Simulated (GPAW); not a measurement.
# GaS (GaSe-type monolayer): G0W0 on several meshes in GPAW

Wanted: mesh dependence and cost of G0W0 for GaS (GaSe-type monolayer).

Calculated with GPAW 26.7.0; LDA and many-body steps on it, plane waves.

Report form: the programs' logs are mostly left out.

## (1) The starting structure

The cell holds 4 atoms: 2 Ga and 2 S. Its edges and angles: a = 3.550 Å, b = 3.550 Å, c = 15.300 Å, α = 90.0°, β = 90.0°, γ = 120.0°. Vacuum lies along c.

Coordinates:

```xyz
4
Lattice="3.5497 0.0000 0.0000 -1.7748 3.0741 0.0000 0.0000 0.0000 15.3000" Properties=species:S:1:pos:R:3
Ga    0.0000    2.0494    8.8600
Ga    0.0000    2.0494    6.4400
S     1.7748    1.0247    9.9541
S     1.7748    1.0247    5.3459
```

The structure was relaxed with LDA. The runs that relaxed it are not among those shown.

## (2) Empty states on the mesh, 9×9×1 mesh, 281 bands

This step: GPAW 26.7.0; DFT, LDA, plane waves, PAW.

The sums over transitions need many empty states on a uniform mesh; this step solves for them.

File run.py:

```python
import json
import numpy as np
from gpaw.mpi import world
from gpaw import GPAW

calc = GPAW('gs.gpw').fixed_density(kpts={'size': (9, 9, 1), 'gamma': True},
    parallel={'domain': 1, 'band': 1},
    txt='nscf.txt')
calc.diagonalize_full_hamiltonian(nbands=281)
calc.write('full.gpw', mode='all')
res = {}
kpts = calc.get_ibz_k_points()
res['kpts'] = kpts
res['eigenvalues'] = [calc.get_eigenvalues(kpt=k) for k in range(len(kpts))]
res['n_electrons'] = calc.get_number_of_electrons()

if world.rank == 0:
    with open('result.json', 'w') as f:
        json.dump(res, f, default=lambda x: x.tolist())
```

The run is started by

```
$ mpirun -n 8 gpaw python run.py
```

Run time: 92 s. Hardware: 8 MPI ranks of Arm Neoverse V1, shared host; peak memory 8 GiB; 12 min of CPU time.

This step gave:

| Quantity | Value |
| --- | --- |
| gap | 2.494 eV |
| k of the valence top | 0.2222, -0.1111, 0 |
| k of the conduction bottom | 0.4444, 0, 0 |
| least direct gap | 2.840 eV |
| k points computed | 12 |
| lowest point of the top converged band, above the valence top | 77.0313 eV |

On this mesh the gap is 2.494 eV.

## (3) 9×9×1

G0W0 replaces the xc potential by the self-energy, built once from these orbitals. Only a window of levels is corrected, while the sums run over the empty bands that the input names.

This step: G0W0 on LDA, plane waves, PAW.

File run.py:

```python
import json
import numpy as np
from gpaw.mpi import world
from gpaw.response.g0w0 import G0W0

gw = G0W0('full.gpw',
    filename='gw',
    kpts=[0, 2, 9],
    bands=(7, 11),
    ecut=48,
    nbands=126,
    truncation='2D',
    integrate_gamma='sphere',
    q0_correction=True,
    frequencies={'type': 'nonlinear', 'domega0': 0.15, 'omega2': 15.0},
    eta=0.1,
    nblocksmax=True)
gw.calculate()
res = {mode: {k: v for k, v in r.items() if k != 'sigma_eskwn'}
       for mode, r in gw.all_results.items()}

if world.rank == 0:
    with open('result.json', 'w') as f:
        json.dump(res, f, default=lambda x: x.tolist())
```

The run is started by

```
$ mpirun -n 8 gpaw python run.py
```

Run time: 90 s. Hardware: 8 MPI ranks; peak memory 2.8 GiB.

Numbers from this step:

```
G0W0 gap on the points computed              : 3.964 eV
least direct G0W0 gap on the computed points : 4.839 eV
Z at the valence top                         : 0.7700
Z at the conduction bottom                   : 0.7915
starting gap on the mesh                     : 2.494 eV
k of the valence top                         : 0.2222, -0.1111, 0
k of the conduction bottom                   : 0.4444, 0, 0
```

The gap on the mesh goes from 2.49 eV to 3.96 eV, a correction of +1.47 eV.

## (4) Empty states on the mesh, 6×6×1 mesh, 136 bands

This step: DFT, LDA, plane waves, PAW.

File run.py:

```python
import json
import numpy as np
from gpaw.mpi import world
from gpaw import GPAW

calc = GPAW('gs.gpw').fixed_density(kpts={'size': (6, 6, 1), 'gamma': True},
    nbands=158,
    convergence={'bands': 136},
    txt='nscf.txt')
calc.write('full.gpw', mode='all')
res = {}
kpts = calc.get_ibz_k_points()
res['kpts'] = kpts
res['eigenvalues'] = [calc.get_eigenvalues(kpt=k) for k in range(len(kpts))]
res['n_electrons'] = calc.get_number_of_electrons()

if world.rank == 0:
    with open('result.json', 'w') as f:
        json.dump(res, f, default=lambda x: x.tolist())
```

The run is started by

```
$ mpirun -n 8 gpaw python run.py
```

It took 21 s on 8 MPI ranks; peak memory 1.4 GiB; 2.8 min of CPU time.

This step gave:

* gap: 2.485 eV
* k of the valence top: 0.1667, 0, 0
* k of the conduction bottom: 0.5, 0.5, 0
* least direct gap: 2.840 eV
* k points computed: 7
* lowest point of the top converged band, above the valence top: 46.02 eV

On this mesh the gap is 2.485 eV.

## (5) 6×6×1

This step: G0W0 on LDA, plane waves, PAW.

File run.py:

```python
import json
import numpy as np
from gpaw.mpi import world
from gpaw.response.g0w0 import G0W0

gw = G0W0('full.gpw',
    filename='gw',
    kpts=[0, 1, 6],
    bands=(7, 11),
    ecut=48,
    nbands=126,
    truncation='2D',
    integrate_gamma='sphere',
    q0_correction=True,
    frequencies={'type': 'nonlinear', 'domega0': 0.15, 'omega2': 15.0},
    eta=0.1,
    nblocksmax=True)
gw.calculate()
res = {mode: {k: v for k, v in r.items() if k != 'sigma_eskwn'}
       for mode, r in gw.all_results.items()}

if world.rank == 0:
    with open('result.json', 'w') as f:
        json.dump(res, f, default=lambda x: x.tolist())
```

The run is started by

```
$ mpirun -n 8 gpaw python run.py
```

The job ended after 29 s (8 MPI ranks; peak memory 2.3 GiB; 3.8 min of CPU time).

Numbers from this step:

- G0W0 gap on the points computed: 3.946 eV
- least direct G0W0 gap on the computed points: 4.825 eV
- Z at the valence top: 0.7689
- Z at the conduction bottom: 0.7910
- starting gap on the mesh: 2.485 eV
- k of the valence top: 0.1667, 0, 0
- k of the conduction bottom: 0.5, 0.5, 0

Against G0W0 in GPAW (9×9×1 mesh, 126 bands, screening to 48 eV, full frequency, Hilbert transform), the gap moves by −0.017 eV.

## (6) Side by side

Times are wall times on 8 MPI ranks of Arm Neoverse V1, shared host, good to a factor of about two.

```
  run   mesh  bands  screening cutoff (eV)  DFT gap (eV)  gap on the mesh (eV)  direct (eV)  time
9×9×1  9×9×1    126                     48         2.494                 3.964        4.839  90 s
6×6×1  6×6×1    126                     48         2.485                 3.946        4.825  29 s
```

## (7) What came out

```
9×9×1        : 3.964 eV
6×6×1        : 3.946 eV
known limits : not at the basis limit; no spin-orbit coupling
```

What this shows: 6×6×1: −0.017 eV against 9×9×1, −0.010 eV of it in the start. Bands and cutoff are finite, so the gap is not at the basis limit. The miss can reach some tenths of an eV and take either sign; the mesh is an error of its own. These stock PAW sets were not made for GW; the filled d or f shell of Ga lies in the frozen core, which bears on start and correction. In the G0W0 runs levels were corrected at 3 k points alone, so a gap called «on the mesh» is the least over those, and an edge elsewhere would be missed. The many-body steps are scalar-relativistic: spin-orbit coupling is not in them.

[Paths, hosts, dates, memory and timing lines, banners, echoed tables and standing remarks are left out of the program output.]

[Logs are printed without paths, hosts, clocks, repeated set-up lines and the standing remarks that a program may print on its own settings, such as how far it seeks lower states.]

[Runs of the session that timed out or met a known fault of the program may be left out.]

[Hosts, paths, dates, database ids (printed as entryN), source tags and the programs' standing remarks are cut or masked in the printed files.]
